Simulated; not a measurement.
**One crystal, many levels of theory: WTe2/WTe2 (multilayer of trigonal-prismatic sheets)**

What gap does each level of theory give for WTe2/WTe2 (multilayer of trigonal-prismatic sheets), and in what time?

Program: an electronic-structure code. Level of theory: density functionals, hybrids and G0W0, plane waves, PAW. Results are calculated unless marked as measured.

This is a report of a sequence of runs, with most program output left out.

## Step 1: Starting point

The cell holds 6 atoms: 2 W and 4 Te. Its edges and angles: a = 3.443 Å, b = 3.443 Å, c = 43.900 Å, α = 90.0°, β = 90.0°, γ = 120.0°. Regions: layer 1 (WTe2), 3 atoms (1 W and 2 Te); layer 2 (WTe2), 3 atoms (1 W and 2 Te). Vacuum lies along c.

The structure was relaxed with PBEsol-D3(BJ). The runs that relaxed it are not among those shown. Spin-orbit coupling is left out unless a step names it. The default PAW set here is soft_2. Its files were made with PBE. The Coulomb interaction is cut off across the vacuum.

## Step 2: PBEsol on the 6×6×1 mesh

Levels along a band path and on the mesh show where this functional puts the band edges.

This step: DFT, PBEsol, plane waves, PAW.

input.yaml

```yaml
crystal:
  lattice:
    - [3.4430240808, 0.0, 0.0]
    - [-1.7215120404, 2.9817463198, 0.0]
    - [0.0, 0.0, 43.9]
  atoms:
    - { symbol: W, position: [0.3333333333, 0.6666666667, 0.4237814012] }
    - { symbol: Te, position: [0.6666666667, 0.3333333333, 0.4653932267] }
    - { symbol: Te, position: [0.6666666667, 0.3333333333, 0.3822374174] }
    - { symbol: W, position: [0.6666666667, 0.3333333333, 0.5762185988] }
    - { symbol: Te, position: [0.3333333333, 0.6666666667, 0.6177625826] }
    - { symbol: Te, position: [0.3333333333, 0.6666666667, 0.5346067733] }
  periodic: [true, true, false]
kpoints:
  mp_grid: { grid: [6, 6, 1] }
  band_path:
    path:
      - [0, 0, 0]
      - [0.5, 0, 0]
      - [0.3333333333333, 0.3333333333333, 0]
      - [0, 0, 0]
    npoints: 10
hamiltonian:
  xc: pbesol
scf:
  occupations: { method: fermi_dirac, width: 0.02 }
  n_extra_bands: 6
output:
  eigenvalues: true
  write_density: true
  write_potential: true
  elf: true
  volumetric_format: npy
```

Command:

```bash
> dft run input.yaml --threads 3 --pin off --max-ram 92160MiB --backend cuda --events-out ev --progress --plain --runs-dir out --devices 1 --max-vram 13GiB
```

Elapsed: 8.1 s, on 1 × NVIDIA H100 80GB HBM3 (shared by 6 runs) with 3 threads of AMD EPYC 7R13 (Zen 3), shared host; peak memory 1 GiB.

Numbers from this step:

```
filled bands                    : 46
gap                             : 0.8433 eV
valence top at                  : Γ
conduction bottom at            : k = (0.200, 0.200, 0.000)
least direct gap                : 1.290 eV
cell height                     : 43.90 Å
thickness between outer atoms   : 10.34 Å
ionisation potential (top face) : 4.546 eV
electron affinity (top face)    : 3.702 eV
```

Over mesh and path the gap is 0.843 eV, from k = Γ to k = (0.200, 0.200, 0.000). The least direct gap found is 1.290 eV, at k = (0.333, 0.333, 0.000). On the 6×6×1 mesh alone the same run gives 0.930 eV, so that mesh misses an edge of PBEsol: 0.930 − 0.843 = +0.087 eV. The program's warnings for this run: xc potential rough in thin density.

## Step 3: PBEsol+SOC on the 6×6×1 mesh

This run has two-component orbitals with spin-orbit coupling.

This step: DFT, PBEsol with spin-orbit coupling, plane waves, PAW.

input.yaml, the sections that differ from step 2:

```yaml
kpoints:
  mp_grid: { grid: [6, 6, 1] }
  band_path:
    path:
      - [0.0, 0.0, 0.0]
      - [0.5, 0.0, 0.0]
      - [0.3333333333, 0.3333333333, 0.0]
      - [0.2, 0.2, 0.0]
    npoints: 1
scf:
  occupations: { method: fermi_dirac, width: 0.02 }
  n_extra_bands: 12
magnetization:
  noncollinear: true
  spin_orbit: true
output:
  eigenvalues: true
# crystal, hamiltonian: as in step 2
```

Run time: 11 s. Hardware: 1 × NVIDIA H100 80GB HBM3 (shared by 6 runs) with 3 threads; peak memory 1.2 GiB; 7.4 s of CPU time.

This step gave:

| Property | Result |
| --- | --- |
| gap | 0.7465 eV |
| valence top at | Γ |
| conduction bottom at | k = (0.200, 0.200, 0.000) |
| least direct gap | 1.011 eV |
| cell height | 43.90 Å |
| thickness between outer atoms | 10.34 Å |
| ionisation potential (top face) | 4.446 eV |
| electron affinity (top face) | 3.699 eV |

Over mesh and listed points the gap is 0.747 eV, from k = Γ to k = (0.200, 0.200, 0.000). The least direct gap found is 1.011 eV, at k = (0.333, 0.333, 0.000). On the 6×6×1 mesh alone the same run gives 0.867 eV, so that mesh misses an edge of PBEsol+SOC: 0.867 − 0.747 = +0.120 eV. PBEsol+SOC against PBEsol: 0.747 − 0.843 = −0.096 eV, with the same mesh, set of files (read in its fully relativistic form for the spin-orbit run) and cutoff, and both edges at the same k points. The spin-orbit run sees mesh and listed points alone, so its gap is an upper bound: the coupling can move an edge off these points, and the change over the zone, its sign included where it is small, is not known.

## Step 4: HSE06 on the 6×6×1 mesh

HSE06 mixes in a quarter of exact exchange at short range.

This step: DFT, HSE06, plane waves, PAW.

Edit input.yaml of step 3 so:

```diff
@@ -23,9 +23,6 @@
 hamiltonian:
-  xc: pbesol
+  xc: hse06
 scf:
-  occupations: { method: fermi_dirac, width: 0.02 }
-  n_extra_bands: 12
-magnetization:
-  noncollinear: true
-  spin_orbit: true
+  occupations: { method: fixed }
+  n_extra_bands: 6
 output:
```

The job ended after 50 s (1 × NVIDIA H100 80GB HBM3 (shared by 6 runs) with 3 threads; peak memory 2 GiB; 51 s of CPU time).

Numbers from this step:

```yaml
gap: 1.249 eV
valence_top_at: Γ
conduction_bottom_at: k = (0.200, 0.200, 0.000)
least_direct_gap: 1.745 eV
ionisation_potential_top_face: 4.775 eV
electron_affinity_top_face: 3.526 eV
exact_exchange_fraction: 0.25
```

Over mesh and listed points the gap is 1.249 eV, from k = Γ to k = (0.200, 0.200, 0.000). The least direct gap found is 1.745 eV, at k = (0.333, 0.333, 0.000). On the 6×6×1 mesh alone the same run gives 1.347 eV, so that mesh misses an edge of HSE06: 1.347 − 1.249 = +0.098 eV. HSE06 against PBEsol: 1.249 − 0.843 = +0.406 eV, with the same mesh, files and cutoff, and both edges at the same k points.

## Step 5: G0W0@PBEsol, 9×9×1 mesh, 599 empty bands, screening to 70 eV

G0W0 replaces the xc potential by a self-energy built once from the orbitals of the start. Levels are corrected in the window of bands that the input names, at points of the mesh.

This step: G0W0 on PBEsol, plane waves, PAW.

Edit input.yaml of step 4 so:

```diff
@@ -14,16 +14,13 @@
 kpoints:
-  mp_grid: { grid: [6, 6, 1] }
-  band_path:
-    path:
-      - [0.0, 0.0, 0.0]
-      - [0.5, 0.0, 0.0]
-      - [0.3333333333, 0.3333333333, 0.0]
-      - [0.2, 0.2, 0.0]
-    npoints: 1
+  mp_grid: { grid: [9, 9, 1] }
 hamiltonian:
-  xc: hse06
+  xc: pbesol
 scf:
   occupations: { method: fixed }
-  n_extra_bands: 6
-output:
-  eigenvalues: true
+  convergence: { dr2_threshold: 1.0e-10 }
+gw:
+  n_empty_bands: 599
+  ecut_chi: 70.0
+  qp_bands: [v2, c2]
+  qp_kpoints: band_edges
+  screening: { model: contour_deformation }
```

It took 98 s on 1 × NVIDIA H100 80GB HBM3 (shared by 6 runs) with 3 threads; peak memory 3.2 GiB.

This step gave:

```yaml
bands_summed: 645
plane_waves_in_the_screening_matrix: 629
g0w0_gap_over_the_corrected_points: 1.338 eV
k_of_the_valence_top: 0, 0, 0
k_of_the_conduction_bottom: 0.2222, 0.2222, 0
starting_gap_on_the_mesh: 0.9584 eV
z_at_the_valence_top: 0.7459
z_at_the_conduction_bottom: 0.7430
least_direct_g0w0_gap_over_the_corrected_points: 1.763 eV
```

Over 10 of 12 irreducible mesh points the G0W0 gap is 1.338 eV, from k = Γ to k = (0.222, 0.222, 0.000). The PBEsol gap of this run on the mesh is 0.958 eV. The two states that bound the G0W0 gap lie that far apart at the start, so the correction of the gap is 1.338 − 0.958 = +0.380 eV.

## Step 6: The ladder

Each gap is the least one over the points named; times are wall times on shared hosts, not benchmarks. A G0W0 time includes the run's own self-consistent start. Runs with listed points see these and the mesh alone, so an edge that moves elsewhere is missed. Rows marked * are further runs, not shown as steps, whose inputs differ from the G0W0 step on the same start in the columns given; solver thresholds can differ too.

```tsv
level	mesh	files, cutoff	bands summed, screening	points	gap (eV)	valence top	conduction bottom	least direct gap (eV)	time
PBEsol	6×6×1	soft_2 PAW, 420 eV	-	mesh and path	0.843	Γ	(0.200, 0.200, 0.000)	1.290	8.1 s
PBEsol+SOC	6×6×1	soft_2 PAW, 420 eV	-	mesh and listed points	0.747	Γ	(0.200, 0.200, 0.000)	1.011	11 s
HSE06	6×6×1	soft_2 PAW, 420 eV	-	mesh and listed points	1.249	Γ	(0.200, 0.200, 0.000)	1.745	50 s
G0W0@PBEsol*	9×9×1	soft_2 PAW, 420 eV	285, 38 eV	10 of 12 irreducible mesh points	1.269	Γ	(0.222, 0.222, 0.000)	1.775	45 s
G0W0@PBEsol	9×9×1	soft_2 PAW, 420 eV	645, 70 eV	10 of 12 irreducible mesh points	1.338	Γ	(0.222, 0.222, 0.000)	1.763	98 s
```

## Step 7: What came out

```
PBEsol, over mesh and path                                            : 0.843 eV
PBEsol+SOC, over mesh and listed points                               : 0.747 eV
HSE06, over mesh and listed points                                    : 1.249 eV
G0W0@PBEsol (645 bands, 9×9×1), over 10 of 12 irreducible mesh points : 1.338 eV
known limits                                                          : finite bands, screening cutoff and k mesh; no spin-orbit coupling in G0W0; screening cutoff under 40 eV in some runs
```

**Reading.** The rows run from 0.747 eV (PBEsol+SOC) to 1.338 eV (G0W0@PBEsol (645 bands, 9×9×1)). They differ in mesh, bands and screening cutoff of G0W0 and the points over which the gap was sought as well as in level, so only pairs that share these are like for like. PBEsol+SOC against PBEsol: 0.747 − 0.843 = −0.096 eV, with the same mesh, set of files (read in its fully relativistic form for the spin-orbit run) and cutoff, and both edges at the same k points. The spin-orbit run sees mesh and listed points alone, so its gap is an upper bound: the coupling can move an edge off these points, and the change over the zone, its sign included where it is small, is not known. HSE06 against PBEsol: 1.249 − 0.843 = +0.406 eV, with the same mesh, files and cutoff, and both edges at the same k points. G0W0@PBEsol (645 bands, 9×9×1) moves the gap of its own start on the mesh by 1.338 − 0.958 = +0.380 eV, between the same two levels. Over mesh and path, PBEsol puts the conduction bottom at k = (0.200, 0.200, 0.000), where no G0W0 correction was computed. The G0W0 gap over the whole zone is therefore not known from this run; at its settings it can only be equal to or under the 1.338 eV found, and no correction is carried over from another point. For the start itself the gap is 0.843 eV over mesh and path and 0.958 eV on the mesh of the G0W0 run, in runs that differ in mesh (6×6×1 and 9×9×1). What spin-orbit coupling does to the G0W0 levels was not computed, so no sum with the G0W0 gap is formed. For G0W0@PBEsol: from 285 bands and 38 eV to 645 bands and 70 eV the gap moves by 1.338 − 1.269 = +0.069 eV; bands and screening cutoff rise together, so their parts are not told apart. Two runs can't test a law of convergence, so the limit is not known. The G0W0 runs are scalar-relativistic. No pair of G0W0 runs that differ in the mesh alone is shown (9×9×1 is a supercell whose nearest images lie 31 Å apart), so the error from the mesh is not known here. G0W0 is shown with one set of atomic data (soft_2 PAW), so the error from the files is not known here. A screening cutoff under 40 eV is crude: G0W0@PBEsol with 285 bands at 38 eV.

[Paths, hosts, dates, memory and timing lines, banners, echoed tables and standing remarks are left out of the program output.]

[Logs are printed without paths, hosts, clocks, repeated set-up lines and the standing remarks that a program may print on its own settings, such as how far it seeks lower states.]

[Runs of the session that timed out or met a known fault of the program may be left out.]

[Cells called generated may have been cut or substituted from an entry of the Crystallography Open Database or the Materials Project.]

[Hosts, paths, dates, database ids (printed as entryN), source tags and the programs' standing remarks are cut or masked in the printed files.]
